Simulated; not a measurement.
**What other settings do to the phonons of SrCaH2Br2 (built on the sites of a database entry of CaHBr)**

Which inputs matter for the phonons of SrCaH2Br2 (built on the sites of a database entry of CaHBr), and which break the run?

Method: DFT PBEsol, scalar-relativistic, plane waves, PAW.

The structure was built from a prototype and need not be the compound's stable phase.

### Step 1. The starting structure

Symmetry: P4mm, No. 99, tetragonal system. Conventional cell: a = 4.027 Å, b = 4.027 Å, c = 7.227 Å, α = 90.00°, β = 90.00°, γ = 90.00°. Nearest to Sr lie 4 H at 2.44 Å and 6 Br at 3.10 to 3.77 Å. Ca has 4 H at 2.36 Å and 6 Br at 3.07 to 3.84 Å and 4 Sr at 3.87 Å nearest. Nearest to H lie 2 Ca at 2.36 Å and 2 Sr at 2.44 Å. Nearest to Br lie 4 Ca at 3.07 Å and 4 H at 3.12 Å and 2 Sr at 3.46 to 3.77 Å. Nearest to Br lie 4 Sr at 3.10 Å and 4 H at 3.29 Å and 2 Ca at 3.39 to 3.84 Å. Farther neighbours and most contacts between anions are not listed.

### Step 2. Linear response at the zone centre

The cell comes from relaxations at this level that are not shown. The zone centre comes first: it holds the modes that light can see, as far as symmetry allows. The response to a homogeneous field gives the Born charges and the dielectric tensor.

The input, input.yaml:

```yaml
crystal:
  lattice:
    - [4.0268174854, 0.0, 0.0]
    - [0.0, 4.0268174854, 0.0]
    - [0.0, 0.0, 7.2272374249]
  atoms:
    - { symbol: Sr, position: [0.0, 0.5, 0.1828574892] }
    - { symbol: Ca, position: [0.5, 0.0, 0.8210601517] }
    - { symbol: H, position: [0.0, 0.0, -0.0085810047] }
    - { symbol: H, position: [0.5, 0.5, -0.0085810047] }
    - { symbol: Br, position: [0.0, 0.5, 0.6614129652] }
    - { symbol: Br, position: [0.5, 0.0, 0.3518314034] }
kpoints:
  mp_grid: { grid: [6, 6, 4] }
hamiltonian:
  xc: pbesol
scf:
  occupations: { method: fixed }
output:
  eigenvalues: true
phonons:
  method: dfpt
  dielectric: true
  rigid_motions: translations
```

Started as:

```sh
> dft run input.yaml --threads 8 --pin off --max-ram 14336MiB --backend cpu --events-out ev --progress --plain --runs-dir out
```

Numbers of over 12 decimals in the logs are rounded to 6 here.

What it wrote:

```text
Engine: dft, aarch64-unknown-linux-gnu
Pseudopotentials: kind: paw
Pseudopotential: Sr, paw, valence charge 10, recommended cutoff 420 eV (normal), Sr.paw
Pseudopotential: Ca, paw, valence charge 10, recommended cutoff 420 eV (normal), Ca.paw
Pseudopotential: H, paw, valence charge 1, recommended cutoff 420 eV (normal), H.paw
Pseudopotential: Br, paw, valence charge 7, recommended cutoff 420 eV (normal), Br.paw
Functional definition: PBEsol
  exchange = pbesol_x
  correlation = pbesol_c
Crystal: 6 atoms, lattice volume = 117.192 Å³
Basis set: ecut = 420 eV, 2313 PW (Γ), exchange–correlation on 60×60×100 points (8 copies of the dense FFT grid, shifted against one another)
Bands: 24, of which v1, the nominal top of the filled ones, is band 18 counted from 1 (17 counted from 0)
Symmetry: 8 space group operations
k-points: 76 of 144 (irreducible under 1 space group operation, time reversal used)
Non-local potential: Sr, projectors of the file, l = 0: 3, l = 1: 2, l = 2: 2
Non-local potential: Ca, projectors of the file, l = 0: 3, l = 1: 2, l = 2: 2
Non-local potential: H, projectors of the file, l = 0: 2, l = 1: 1
Non-local potential: Br, projectors of the file, l = 0: 2, l = 1: 2, l = 2: 2
PAW form: soft (Blöchl's): semilocal exchange-correlation on the pseudo side does not see the compensation charge
PAW frozen core: Sr, regenerated for the run's functional, and the local potential with it (the file was generated under x = pbe(κ = 0.804, μ = 0.219515), c = pbe(β = 0.066725))
PAW frozen core: Ca, regenerated for the run's functional, and the local potential with it (the file was generated under x = pbe(κ = 0.804, μ = 0.219515), c = pbe(β = 0.066725))
PAW frozen core: Br, regenerated for the run's functional, and the local potential with it (the file was generated under x = pbe(κ = 0.804, μ = 0.219515), c = pbe(β = 0.066725))
PAW one-centre angular grid: Sr, 110 points (default); XC on 64 Gauss nodes
PAW one-centre angular grid: Ca, 110 points (default); XC on 64 Gauss nodes
PAW one-centre angular grid: H, 110 points (default); XC on 64 Gauss nodes
PAW one-centre angular grid: Br, 110 points (default); XC on 64 Gauss nodes
Initial density: superposition of atomic densities (neutral atoms: chi_scale 0, normalization atom), corrected by the library's trained network
Initial wavefunctions: pseudopotential atomic-orbital guess
Functional: x = pbesol(κ = 0.804, μ = 0.123457), c = pbesol(β = 0.046)
SCF iter   1: F=—  HF=-10798.505217 eV  |F-HF|=—  |Δ(HF+E_count)|=         —  Δρ=5.11e-3  dr2=2.80e-2  ethr=1.77e-3  ⟨swp⟩=6.0  Hψ=8230  notcnv=0  defer=274
preconditioner: auto → Resta (q_TF=auto, 2.241 Å⁻¹)  ε∞=3.1  [insulator: Δε(μ)=3.399 eV  Ē_g=12.145 eV  n_scr=20 (ndim 8)  ℏωp=17.5 eV  f_vac=0.000  ε∞_Penn≈3.1]
SCF iter   2: F=—  HF=-10798.501159 eV  |F-HF|=—  |Δ(HF+E_count)|=   4.06e-3  Δρ=2.34e-3  dr2=6.04e-3  ethr=7.79e-5  ⟨swp⟩=2.0  Hψ=3169  notcnv=0  defer=302
SCF iter   3: F=—  HF=-10798.499864 eV  |F-HF|=—  |Δ(HF+E_count)|=   1.29e-3  Δρ=2.69e-4  dr2=6.54e-5  ethr=1.68e-5  ⟨swp⟩=2.7  Hψ=2496  notcnv=0  defer=304
SCF iter   4: F=—  HF=-10798.499909 eV  |F-HF|=—  |Δ(HF+E_count)|=   4.45e-5  Δρ=7.91e-5  dr2=5.88e-6  ethr=1.82e-7  ⟨swp⟩=2.3  Hψ=3022  notcnv=0  defer=304
SCF iter   5: F=—  HF=-10798.499915 eV  |F-HF|=—  |Δ(HF+E_count)|=   5.71e-6  Δρ=1.34e-5  dr2=1.66e-7  ethr=1.63e-8  ⟨swp⟩=2.1  Hψ=2747  notcnv=0  defer=258
SCF iter   6: F=—  HF=-10798.499916 eV  |F-HF|=—  |Δ(HF+E_count)|=   8.57e-7  Δρ=3.16e-6  dr2=1.08e-8  ethr=4.62e-10  ⟨swp⟩=2.1  Hψ=2994  notcnv=0  defer=228
SCF iter   7: F=—  HF=-10798.499916 eV  |F-HF|=—  |Δ(HF+E_count)|=   1.04e-8  Δρ=7.87e-7  dr2=9.34e-10  ethr=3.00e-11  ⟨swp⟩=2.0  Hψ=2925  notcnv=0  defer=228
SCF iter   8: F=-10798.499916 eV  HF=-10798.499916 eV  |F-HF|=7.28e-12  |Δ(HF+E_count)|=  2.55e-10  Δρ=2.02e-7  dr2=5.91e-11  ethr=1.00e-12  ⟨swp⟩=19.0  Hψ=16669  notcnv=0
SCF 1 converged in 8 iterations: F = -10798.499916 eV  dr2 = 5.91e-11
  greatest PAW one-centre occupation: 0.995 electrons in one spin orbital (limit 2), on the Ca atom at site 1 (counted from 0), in its partial waves of l = 0
DFPT response loops at Γ: preconditioner auto → Resta (q_TF=auto, 2.241 Å⁻¹)  ε∞=4.2 (no band partly filled); β = 1.00, the filter's whole step (`scf.mixing.beta` (0.50) is not read by the response loops at its default; to damp them type it under 1.00, their step now; it binds the ground state too); Broyden in place of MSR1
── the response to a field inside a basis, on 6×6×4 k-points: an SCF that follows is theirs, and a resumed run solves both again ──
Bands: 19, of which v1, the nominal top of the filled ones, is band 18 counted from 1 (17 counted from 0)
k-points: 12 of 144 (time reversal used)
Initial density: handed on by an earlier stage of this run
Initial wavefunctions: pseudopotential atomic-orbital guess (no wavefunctions were taken with the density)
Eigensolver: Dense (12 Hₖ)
SCF iter   1: F=—  HF=-10798.494358 eV  |F-HF|=—  |Δ(HF+E_count)|=         —  Δρ=1.10e-4  dr2=3.51e-6  ethr=1.00e-1
preconditioner: auto → Resta (q_TF=auto, 2.241 Å⁻¹)  ε∞=3.4  [insulator: Δε(μ)=3.945 eV  Ē_g=11.206 eV  n_scr=20 (ndim 8)  ℏωp=17.5 eV  f_vac=0.000  ε∞_Penn≈3.4]
SCF iter   2: F=—  HF=-10798.494363 eV  |F-HF|=—  |Δ(HF+E_count)|=   4.96e-6  Δρ=5.73e-5  dr2=9.20e-7  ethr=9.75e-9
SCF iter   3: F=-10798.494365 eV  HF=-10798.494365 eV  |F-HF|=1.11e-8  |Δ(HF+E_count)|=   2.15e-6  Δρ=4.04e-6  dr2=1.18e-8  ethr=2.55e-9
SCF 1 converged in 3 iterations: F = -10798.494365 eV  dr2 = 1.18e-8
DFPT response loops at Γ: preconditioner auto → Resta (q_TF=auto, 2.241 Å⁻¹)  ε∞=3.9 (no band partly filled); β = 1.00, the filter's whole step (`scf.mixing.beta` (0.50) is not read by the response loops at its default; to damp them type it under 1.00, their step now; it binds the ground state too); Broyden in place of MSR1
SCF converged after 8 iterations
Free energy (F): -10798.499916 eV
Harris-Foulkes:  -10798.499916 eV  (|F-HF|=7.28e-12)
Internal energy: -10798.499916 eV  (E = F + TS)
E sigma→0 (E₀):  -10798.499916 eV
Fermi energy:    5.284208 eV
--- Per-component energies (eV) ---
  E_band       = -253.601631
  E_kinetic    = 818.964218
  E_local      = -1740.881648  (includes V_loc(G=0)·N_el)
  E_nonlocal   = 411.599667
  E_hartree    = 476.740941
  E_xc         = -850.834778
  E_vxc        = -566.002285  (∫ρ·V_xc dr)
  E_paw        = -7887.707924  (= ΣΔE_a)
  E_vpaw       = -130.761192  (= ΣTr[D̂ρ^β])
  E_aug_tail   = -0.002280  (compensation charges beyond the density's cutoff)
  E_ewald      = -2026.815795
  E_core_change = 0.437682  (= ΣΔE_core)
  E_smearing   = -0.000000  (= −TS)
  E_closure    = 0.000000  (closes the sum)
  Σ components = -10798.499916   (vs F -10798.499916, Δ=0.00e0)
--- Band table (eV; the first three rows and the last of 76) ---
  k-point 0: bands = [... 14 lower, 4.0125, 4.1839, 4.1839, 4.7525, 9.1265, 9.6214, 10.2968, 10.2968, ... 2 higher]
  k-point 1: bands = [... 14 lower, 4.1974, 4.1974, 4.7628, 4.7968, 8.9176, 9.6521, 10.3091, 10.3091, ... 2 higher]
  k-point 2: bands = [... 14 lower, 4.2105, 4.2105, 4.7731, 5.2842, 8.7550, 9.4098, 10.3225, 10.3225, ... 2 higher]
  k-point 75: bands = [... 14 lower, 3.2115, 3.2115, 4.3810, 4.3810, 10.0396, 10.5055, 11.1800, 11.8403, ... 2 higher]
--- Phonons (Γ-DFPT): 11 representative perturbations + reference, on 76 of 144 k-points (Σ response iterations 33) ---
  k mesh reduced under 1 symmetry operation, with k and −k counted as one. Each operation leaves every solved perturbation unchanged. A smaller set is not considered because the run solves the response to a homogeneous field
  ASR residual: 1.313e-4 → 0.000e0 eV/Å²; symmetrization residual: 9.193e-7 eV/Å²
  ASR residual per site (eV/Å²): 1.31e-4 3.21e-5 1.50e-5 1.50e-5 4.48e-5 8.98e-5
  Γ frequencies (cm⁻¹): 0.00 0.00 0.00 90.96 90.96 96.06 98.13 126.09 126.09 151.85 151.85 176.96 741.19 741.19 865.32 909.76 909.76 942.06
  ε∞ (high-frequency dielectric tensor):
        4.248995     0.000000     0.000000
        0.000000     4.248995     0.000000
        0.000000     0.000000     4.318735
  ε⁰ (static dielectric tensor: ions relaxed, cell fixed):
        9.556420     0.000000     0.000000
        0.000000     9.556420     0.000000
        0.000000     0.000000    12.082967
  ε⁰ − ε∞ (ionic part):
        5.307425     0.000000     0.000000
        0.000000     5.307425     0.000000
        0.000000     0.000000     7.764232
  softest optical mode at Γ: 90.96 cm⁻¹; the repairs (sum rule, projections) moved no ω² at Γ by more than (2.92 cm⁻¹)²
  Born effective charges Z* (e; rows j = field, columns β = displacement):
    site 0:
         2.20920    0.00000    0.00000
         0.00000    2.20920    0.00000
        -0.00000    0.00000    2.26799
    site 1:
         2.40472    0.00000    0.00000
         0.00000    2.40472    0.00000
         0.00000    0.00000    2.20559
    site 2:
        -1.00137    0.00000    0.00000
         0.00000   -0.94820    0.00000
         0.00000    0.00000   -0.95675
    site 3:
        -0.94820    0.00000    0.00000
         0.00000   -1.00137    0.00000
         0.00000    0.00000   -0.95675
    site 4:
        -1.37513    0.00000    0.00000
         0.00000   -1.37513    0.00000
        -0.00000    0.00000   -1.28666
    site 5:
        -1.28921    0.00000   -0.00000
         0.00000   -1.28921    0.00000
        -0.00000    0.00000   -1.27341
  Z* charge neutrality: 2.851e-3 e pre-enforcement
  solved inside a basis spanned on kpoints, on 6×6×4 k-points, its susceptibility summed on 8×8×6: ε∞ is read to err by 1.2e-2, Z* by 1.2e-2 e (field_mesh: kpoints solves on kpoints); Z* is corrected for what the basis lacks
  optical modes at Γ without the LO–TO term, one row a degenerate level:
      ω (cm⁻¹)  modes    IR ((D/Å)²/amu)
         90.96      2             0.2444
         96.06      1             2.8442
         98.13      1             0.5490
        126.09      2             6.1886
        151.85      2             0.1764
        176.96      1             0.3974
        741.19      2            75.1419
        865.32      1             0.0000
        909.76      2            16.5852
        942.06      1            43.2117
  optical modes at Γ + LO–TO along q̂ = [1.0000, 0.0000, 0.0000]:
      ω (cm⁻¹)  modes    IR ((D/Å)²/amu)
         90.96      1             0.1222
         91.87      1             0.0122
         96.06      1             2.8442
[...]
optical modes at Γ + LO–TO along q̂ = [0.0000, 1.0000, 0.0000]:
      ω (cm⁻¹)  modes    IR ((D/Å)²/amu)
[...]
942.06      1            43.2117
        946.58      1            26.0537
  optical modes at Γ + LO–TO along q̂ = [0.0000, 0.0000, 1.0000]:
      ω (cm⁻¹)  modes    IR ((D/Å)²/amu)
         90.96      2             0.2444
         97.79      1             0.0004
        126.09      2             6.1886
        140.86      1             1.6764
        151.85      2             0.1764
        184.27      1             0.9007
        741.19      2            75.1419
        865.32      1             0.0000
        909.76      2            16.5852
       1035.55      1            44.4248
```

Run time: 41 s. Hardware: 8 threads of Arm Neoverse V2, shared host; peak memory 1.2 GiB; 4.9 min of CPU time.

Reading the cycles: dr2 is the Hartree energy of the density residual (eV), the measure of convergence; HF is the Harris–Foulkes estimate of the energy, which meets the free energy F at convergence.

Numbers from this step:

| Quantity | Value |
| --- | --- |
| gap on the k-mesh | 3.471 eV |
| volume per atom | 19.53 Å³ |
| sum-rule residual before enforcement | 1.31e-4 eV/Å² |
| miss of the charge sum rule | 0.002851 e |
| estimated error of the dielectric tensor | 0.01179 |
| estimated error of the Born charges | 0.01205 e |
| point group | 4mm |
| highest optical mode at the zone centre (no LO-TO term) | 942.1 cm⁻¹ |
| lowest optical zone-centre mode | 90.96 cm⁻¹ |
| mean high-frequency dielectric constant | 4.272 |
| largest Born charge (third of the trace) | 2.338 e |
| mean static dielectric constant | 10.40 |
| top of the zone-centre spectrum with the field | 1036 cm⁻¹ |

Without the LO-TO term. Patterns of degenerate modes are one choice out of their space. Modes at Γ, with each element's share of the kinetic energy:

```tsv
mode	frequency (cm⁻¹)	symmetry	Sr %	Ca %	H %	Br %
1	0.0	acoustic	30	14	1	55
2	0.0	acoustic	30	14	1	55
3	0.0	acoustic	30	14	1	55
4	91.0	E	19	4	0	77
5	91.0	E	19	4	0	77
6	96.1	A1	47	6	0	47
7	98.1	A1	0	20	0	79
8	126.1	E	14	42	1	43
9	126.1	E	14	42	1	43
10	151.8	E	35	40	0	25
11	151.8	E	35	40	0	25
12	177.0	A1	22	59	0	19
13	741.2	E	0	1	99	0
14	741.2	E	0	1	99	0
15	865.3	B1	0	0	100	0
16	909.8	E	0	0	100	0
17	909.8	E	0	0	100	0
18	942.1	A1	0	0	99	0
```

Displacements in mode 4 (91.0 cm⁻¹), the largest set to 1:
```
Sr1  0.18 -0.55  0.00
Ca2 -0.11  0.35  0.00
H3   0.02 -0.13  0.00
H4   0.04 -0.05  0.00
Br5 -0.33  1.00  0.00
Br6  0.18 -0.57  0.00
```

Displacements in mode 18 (942.1 cm⁻¹), the largest set to 1:
```
Sr1  0.00  0.00 -0.01
Ca2  0.00  0.00 -0.01
H3   0.00  0.00  1.00
H4   0.00  0.00  1.00
Br5  0.00  0.00 -0.01
Br6  0.00  0.00  0.00
```

Before it was imposed, the acoustic sum rule was missed by 1.3e-4 eV/Å² and the charge sum rule by 0.0029 e. Small misses are needed for a sound result but don't prove that mesh and cutoff are converged. The lowest optical mode is real, 91.0 cm⁻¹.

(Part 1 of 2 ends here.)

[Logs are printed without paths, hosts, clocks, repeated set-up lines and the standing remarks that a program may print on its own settings, such as how far it seeks lower states.]

[Hosts, paths, dates, database ids (printed as entryN), source tags and the programs' standing remarks are cut or masked in the printed files.]
